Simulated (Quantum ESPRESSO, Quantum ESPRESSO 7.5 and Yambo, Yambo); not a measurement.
# Converging GW for Te2W (2H monolayer) in Yambo

Wanted: a converged G0W0 gap of Te2W (2H monolayer), or an estimate of the limit.

Program: Quantum ESPRESSO 7.5 and Yambo 5.3.0. Level of theory: PBE and many-body steps on it, plane waves. Results are calculated unless marked as measured.

**1. Starting point**

The cell holds 3 atoms: 1 W and 2 Te. Cell: a = 3.563 Å, b = 3.563 Å, c = 17.000 Å, α = 90.0°, β = 90.0°, γ = 120.0°. Vacuum lies along c.

As a file:

```cif
data_structure
_symmetry_space_group_name_H-M 'P 1'
_symmetry_Int_Tables_number 1
_cell_length_a 3.5632
_cell_length_b 3.5632
_cell_length_c 17.0000
_cell_angle_alpha 90.000
_cell_angle_beta 90.000
_cell_angle_gamma 120.000
_cell_volume 186.92
loop_
_atom_site_label
_atom_site_type_symbol
_atom_site_fract_x
_atom_site_fract_y
_atom_site_fract_z
_atom_site_occupancy
W1 W 0.33333 0.66667 0.50000 1
Te2 Te 0.66667 0.33333 0.60682 1
Te3 Te 0.66667 0.33333 0.39318 1
```

The structure was relaxed with PBE. The runs that relaxed it are not among those shown. Spin-orbit coupling is left out unless a step names it.

**2. Empty states on the mesh, 6×6×1 mesh, 279 bands**

This step: Quantum ESPRESSO 7.5; DFT, PBE, plane waves, norm-conserving pseudopotentials.

The sums over transitions need many empty states on a uniform mesh; this step solves for them.

File pw.in:

```
&control
  calculation = 'nscf'
  prefix = 'x'
  outdir = 'o'
  pseudo_dir = 'pseudo'
/
&system
  ibrav = 0
  nat = 3
  ntyp = 2
  ecutwfc = 88.0
  nbnd = 279
  force_symmorphic = .true.
/
&electrons
  conv_thr = 1e-9
  electron_maxstep = 80
  diago_full_acc = .true.
  diago_thr_init = 5e-6
/
ATOMIC_SPECIES
  W 183.84 W.upf
  Te 127.6 Te.upf
CELL_PARAMETERS angstrom
  3.5631812421 -0.0000000000 0.0000000000
  -1.7815906210 3.0858054739 0.0000000000
  0.0000000000 0.0000000000 17.0000000000
ATOMIC_POSITIONS crystal
  W 0.3333333333 0.6666666667 0.5000000000
  Te 0.6666666667 0.3333333333 0.6068176499
  Te 0.6666666667 0.3333333333 0.3931823501
K_POINTS automatic
  6 6 1 0 0 0
```

Started as:

```sh
> OMP_NUM_THREADS=1 mpirun -n 4 pw.x -nk 4 -in pw.in > pw.out
```

Output:

```text
Program PWSCF v.7.5 starts

     This program is part of the open-source Quantum ESPRESSO suite
     for quantum simulation of materials; please cite
         "P. Giannozzi et al., J. Phys.:Condens. Matter 21 395502 (2009);
         "P. Giannozzi et al., J. Phys.:Condens. Matter 29 465901 (2017);
         "P. Giannozzi et al., J. Chem. Phys. 152 154105 (2020);
     in publications or presentations arising from this work. More details at

     Atomic positions and unit cell read from directory:
     o/x.save/

     Message from routine setup:
[...]
22.8952  22.9865  23.3474  23.4465  24.0132  24.4998  24.7969  25.0285
     [... 23 further rows ...]
    66.4730  66.7284  66.7998  66.9932  67.1484  67.4075  67.8067  67.9487
    68.5316  68.5766  68.7830  68.8890  69.2966  69.3621  69.4916

          k = 0.0000-0.5774 0.0000 ( 17584 PWs)   bands (ev):

     [... further k-points ...]

     highest occupied, lowest unoccupied level (ev):     2.9039    3.9555

     XML data file, pseudopotentials, collected wavefunctions

=------------------------------------------------------------------------------=
   JOB DONE.
=------------------------------------------------------------------------------=
```

Wall time 3.4 min (4 MPI ranks of Arm Neoverse V1, shared host); peak memory 2 GiB.

Numbers from this step:

| Item | Value |
| --- | --- |
| gap | 1.052 eV |
| k of the valence top | 0.3333, 0.3333, 0 |
| k of the conduction bottom | 0.3333, 0.3333, 0 |
| least direct gap | 1.052 eV |
| k points computed | 7 |
| lowest point of the top converged band, above the valence top | 65.4925 eV |

On this mesh the gap is 1.052 eV.

The density comes from a self-consistent run that is not shown.

**3. Conversion and set-up**

This step: Yambo 5.3.0; conversion and set-up on PBE, plane waves, norm-conserving pseudopotentials.

The states are converted to the many-body program's format and the q mesh is built.

Started as:

```sh
> (cd o/x.save; p2y > p2y.log; mv SAVE ../..); yambo > setup.log
```

Output:

```text
 Yambo, version 5.3.0

 [02] CORE Variables Setup
 =========================

  [02.01] Unit cells
  ==================

  Cell kind             :  HCP
  Atoms in the cell     :  W  Te
  number of W  atoms    :  1
  number of Te atoms    :  2

  List of atomic masses
  Mass of W     :  183.8400
  Mass of Te    :  127.6000

  List of atomic coordinates    : [cc]
  W1       : -0.27368E-09   3.8876       16.063      order 1
  Te1       :   3.36672   1.94378  19.49423  order 2
  Te2       :   3.36672   1.94378  12.63112  order 3

[...]
BZ  Q-points                                      :   36

 K/Q-points units:
 rlu = crystal or reduced units; cc = cartesian coordinates; iku = interal k-units

 Q [1]          [rlu]:  0.000000  0.000000  0.000000
 Q [2]          [rlu]: -0.18143E-16  0.16667       0.0000
 Q [3]          [rlu]: -0.36286E-16  0.33333       0.0000
 Q [4]          [rlu]:  0.54429E-16 -0.50000       0.0000
 Q [5]          [rlu]:  0.166667  0.166667  0.000000
 Q [6]          [rlu]:  0.166667  0.333333  0.000000
 Q [7]          [rlu]:  0.333333  0.333333  0.000000

  [03.01] X indexes
  =================

   [03.01.01] Sigma indexes
   ========================

 [06] Game Over & Game summary
```

**4. 82 bands, 81.6 eV**

G0W0 replaces the xc potential by the self-energy, built once from these orbitals. Only a window of levels is corrected, while the sums run over the empty bands that the input names.

This step: G0W0 on PBE, plane waves, norm-conserving pseudopotentials.

File gw1.in:

```
HF_and_locXC
gw0
dyson
ppa
em1d
rim_cut
rim_w
RandQpts= 3000000
RandGvec= 100 RL
CUTGeo= "slab z"
RandGvecW= 9 RL
EXXRLvcs= 88 Ry
VXCRLvcs= 352 Ry
Chimod= "HARTREE"
% BndsRnXp
 1 | 82 |
%
NGsBlkXp= 6 Ry
% LongDrXp
 1 | 1 | 0 |
%
% GbndRnge
 1 | 82 |
%
DysSolver= "n"
ExtendOut
PPAPntXp= 27.21138 eV
% QPkrange
 7 | 7 | 30 | 33 |
 1 | 1 | 30 | 33 |
%
```

Started as:

```sh
> OMP_NUM_THREADS=1 mpirun -n 4 yambo -F gw1.in -J gw1 -C gw1 > gw1.log
```

Output:

```text
 Yambo, version 5.3.0

 [02] CORE Variables Setup
 =========================

  [... cell, symmetries and grids as in the set-up ...]

  [02.05] Energies & Occupations
  ==============================

  [X] === General ===
  [X] Electronic Temperature                        :  0.000000  0.000000 [eV K]
  [X] Bosonic    Temperature                        :  0.000000  0.000000 [eV K]
  [X] Finite Temperature mode                       : no
  [X] El. density                                   :  0.33169E+24 [cm-3]
  [X] Fermi Level                                   :  2.903854 [eV]

  [X] === Gaps and Widths ===
  [X] Conduction Band Min                           :  1.051632 [eV]
  [X] Valence Band Max                              :  0.000000 [eV]
  [X] Filled Bands                                  :  31
  [X] Empty Bands                                   :   32  279
  [X] Direct Gap                                    :  1.051632 [eV]
  [X] Direct Gap localized at k                     :   7
  [X] Indirect Gap                                  :  1.051632 [eV]
  [X] Indirect Gap between kpts                     :   7   7
  [X] Last valence band width                       :  0.859828 [eV]
  [X] 1st conduction band width                     :  1.956923 [eV]

 [03] Transferred momenta grid and indexing
 ==========================================

 IBZ Q-points                                      :   7
 BZ  Q-points                                      :   36

 K/Q-points units:
 rlu = crystal or reduced units; cc = cartesian coordinates; iku = interal k-units

 Q [1]          [rlu]:  0.000000  0.000000  0.000000
 Q [2]          [rlu]: -0.18143E-16  0.16667       0.0000
 Q [3]          [rlu]: -0.36286E-16  0.33333       0.0000
 Q [4]          [rlu]:  0.54429E-16 -0.50000       0.0000
 Q [5]          [rlu]:  0.166667  0.166667  0.000000
 Q [6]          [rlu]:  0.166667  0.333333  0.000000
 Q [7]          [rlu]:  0.333333  0.333333  0.000000

 [04] Coloumb potential Random Integration (RIM)
 ===============================================

 Performing RIM of v_slab

  [04.01] RIM initialization
  ==========================

  * Diagonal components only detected *

  8 x (sBL volume)        :  0.043699 [a.u.]
  sBZ random points       :  3000000
  Points outside the sBZ  :  24001124
  RL volume               :  0.196647 [a.u.]
  Integrated volume       :  0.196638 [a.u.]

  [04.02] RIM integrals
  =====================

  Gamma point sphere radius             :  0.042166 [a.u.]
  Points outside the sphere             :  2398760
  [Int_sBZ(q=0) 1/q^2]*(Vol_sBZ)^(-1/3) =:  7.597064
                                 should be <:  7.795600

  Summary of Coulomb integrals for non-metallic bands |Q|[au] RIM/Bare

  Q [1] 0.100000E-4 0.974532 * Q [2] 0.179581 1.053537
  Q [5] 0.311044 1.038070 * Q [3] 0.359163 1.031120
  Q [6] 0.475128 1.019383 * Q [4] 0.538744 1.015635
  Q [7] 0.622088 1.011488
  Non-periodic chartesian directions : none
  Optical renormalization            :  32.12534 [au]
  Polarizability dimension           : length

 [05] Coloumb potential CutOffslab
 =================================

 Cut directionsZ
 Slab Cutoff:Z
 Symmetry test passed : yes

 [06] Dipoles
 ============

  [06.01] Setup: observables and procedures
  =========================================

  [WARNING] [x,Vnl] slows the Dipoles computation. To neglect it rename the ns.kb_pp file

 [07] Dynamic Dielectric Matrix (PPA)
 ====================================

 [WR./gw1//ndb.pp]---------------------------------------------------------------
  Brillouin Zone Q/K grids (IBZ/BZ)                :    7   36    7   36
  RL vectors                                       :  21101 [WF]
  Coulomb cutoff potential                         : slab z
  Electronic Temperature                           :  0.000000 [K]
  Bosonic    Temperature                           :  0.000000 [K]
  PPA    diel. fun.  energies                      : Perdew, Burke & Ernzerhof(X)+Perdew, Burke & Ernzerhof(C)
[...]
E_xc :  -97.07345 [Ry]

  Local XC kind (lXC) : Perdew, Burke & Ernzerhof(X)+Perdew, Burke & Ernzerhof(C)
  Non-Local XC kind (nlXC) : Hartree-Fock

  Corrections @ K [1] :  [eV]
 <30|nlXC|30> = -16.56206  0.44257E-18 <30|lXC|30> = -15.69477 -0.75527E-15
 <31|nlXC|31> = -14.81687  0.42187E-17 <31|lXC|31> = -14.15362 -0.28323E-15
 <32|nlXC|32> = -10.57776 -0.30790E-18 <32|lXC|32> = -14.71679 -0.23602E-16
 <33|nlXC|33> = -10.57775 -0.20786E-18 <33|lXC|33> = -14.71679  0.37763E-15

  Corrections @ K [7] :  [eV]
 <30|nlXC|30> = -16.28050 -0.13871E-17 <30|lXC|30> = -14.09000 -0.14161E-15
 <31|nlXC|31> = -14.70542  0.10596E-16 <31|lXC|31> = -14.67974  0.000000
 <32|nlXC|32> = -11.44406  0.17195E-17 <32|lXC|32> = -15.56507  0.14161E-15
 <33|nlXC|33> = -9.681105  0.94506E-18 <33|lXC|33> = -13.95716  0.000000

  [08.01] Hartree-Fock occupations report
  =======================================

  [Hartree-Fock] === General ===
  [Hartree-Fock] Electronic Temperature             :  0.000000  0.000000 [eV K]
  [Hartree-Fock] Bosonic    Temperature             :  0.000000  0.000000 [eV K]
  [Hartree-Fock] Finite Temperature mode            : no
  [Hartree-Fock] El. density                        :  0.33169E+24 [cm-3]
  [Hartree-Fock] Fermi Level                        :  2.903854 [eV]

  [Hartree-Fock] === Gaps and Widths ===
  [Hartree-Fock] Conduction Band Min                :  1.343402 [eV]
  [Hartree-Fock] Valence Band Max                   : -0.025681 [eV]
  [Hartree-Fock] Filled Bands                       :  31
  [Hartree-Fock] Empty Bands                        :   32  279
  [Hartree-Fock] Direct Gap                         :  1.972921 [eV]
  [Hartree-Fock] Direct Gap localized at k          :   5
  [Hartree-Fock] Indirect Gap                       :  1.369083 [eV]
  [Hartree-Fock] Indirect Gap between kpts          :   7   5
  [Hartree-Fock] Last valence band width            :  1.145664 [eV]
  [Hartree-Fock] 1st conduction band width          :  5.804180 [eV]

 [09] Dyson equation: Newton solver
 ==================================

  [09.01] RIM-W interpolation
  ===========================

  [WARNING] RIM-W works only for 2D semiconductors with slab cutoff
  Found compatible q grid: 2D
  q_min[ 1 ]:  0.16667      0.21503E-11   0.0000     [rlu]
   0.166667  0.083333  0.000000 [iku]
  q_min[ 2 ]:  0.18143E-16  0.16667       0.0000     [rlu]
   0.18143E-16  0.16667       0.0000     [iku]
  G-vectors :   9
  G-vectors loaded:   63
  Number of interpolated frequencies:  2

  Evaluating coefficients q = 0
  Evaluating coefficients q = 0

  [09.02] RIM-W integrals
  =======================

  8 x (sBL volume)        :  0.043699 [a.u.]
  sBZ random points       :  3000000
  Points outside the sBZ  :  24001124
  RL volume               :  0.196647 [a.u.]
  Integrated volume       :  0.196638 [a.u.]

  [09.03] RIM integrals
  =====================

  Comparison between head Wc = W - v averages: < Wc > [au] RIM-W/RIM

   < -Wc [Q = 1] > 0.427676E-1 0.851651E-4 * < -Wc [Q = 2] > 0.005412 0.005229
   < -Wc [Q = 3] > 0.965741E-3 0.947555E-3 * < -Wc [Q = 4] > 0.328860E-3 0.325533E-3
   < -Wc [Q = 5] > 0.001401 0.001368 * < -Wc [Q = 6] > 0.463307E-3 0.458278E-3
   < -Wc [Q = 7] > 0.221768E-3 0.220362E-3

  Comparison between head Wc = W - v averages: < Wc > [au] RIM-W/RIM

   < -Wc [G = 1,G`=0] > 0.427676E-1 0.851651E-4 * < -Wc [G = 2,G`=0] >-0.002462 0.000000
   < -Wc [G = 3,G`=0] >-0.002462 0.000000 * < -Wc [G = 4,G`=0] >-0.343757E-4  0.00000
   < -Wc [G = 5,G`=0] >-0.343757E-4  0.00000 * < -Wc [G = 6,G`=0] > 0.175180E-3  0.00000
   < -Wc [G = 7,G`=0] > 0.175180E-3  0.00000 * < -Wc [G = 8,G`=0] >-0.180308E-4  0.00000
   < -Wc [G = 9,G`=0] >-0.180308E-4  0.00000

 [10] G0W0 (W PPA)
 =================

 [  GW  ] Bands range     :    1   82
 [GW/PPA] G damping       :  0.100000 [eV]

 QP @ state[ 1 ] K range:  1  1
 QP @ state[ 1 ] b range:   30   33
 QP @ state[ 2 ] K range:   7   7
 QP @ state[ 2 ] b range:   30   33

  Sc/G bands                                       :    1   82
  Sc/G damping                                     :  0.100000 ev
  Sc bands terminator                              : no
  Sx RL components                                 :  17501

  QP @ state[ 1 ] K range                          :  1  1
  QP @ state[ 1 ] b range                          :   30   33
  QP @ state[ 2 ] K range                          :   7   7
  QP @ state[ 2 ] b range                          :   30   33
  GF energies kind                                 : Perdew, Burke & Ernzerhof(X)+Perdew, Burke & Ernzerhof(C)
  GF WF`s kind                                     : Perdew, Burke & Ernzerhof(X)+Perdew, Burke & Ernzerhof(C)
  Xs energies kind                                 : Perdew, Burke & Ernzerhof(X)+Perdew, Burke & Ernzerhof(C)
  Xs WF`s kind                                     : Perdew, Burke & Ernzerhof(X)+Perdew, Burke & Ernzerhof(C)

 [14] Game Over & Game summary
```

This step gave:

* G0W0 gap on the points computed: 1.764 eV
* starting gap on the mesh: 1.052 eV
* k of the valence top: 0.3333, 0.3333, 0
* k of the conduction bottom: 0.3333, 0.3333, 0
* least direct G0W0 gap on the computed points: 1.764 eV
* Z at the valence top: 0.7290
* Z at the conduction bottom: 0.7247

The gap on the mesh goes from 1.05 eV to 1.76 eV, a correction of +0.71 eV.

[end of part 1 of 2]

[Paths, hosts, dates, memory and timing lines, banners, echoed tables and standing remarks are left out of the program output.]

[Logs are printed without paths, hosts, clocks, repeated set-up lines and the standing remarks that a program may print on its own settings, such as how far it seeks lower states.]

[Runs of the session that timed out or met a known fault of the program may be left out.]

[Hosts, paths, dates, database ids (printed as entryN), source tags and the programs' standing remarks are cut or masked in the printed files.]
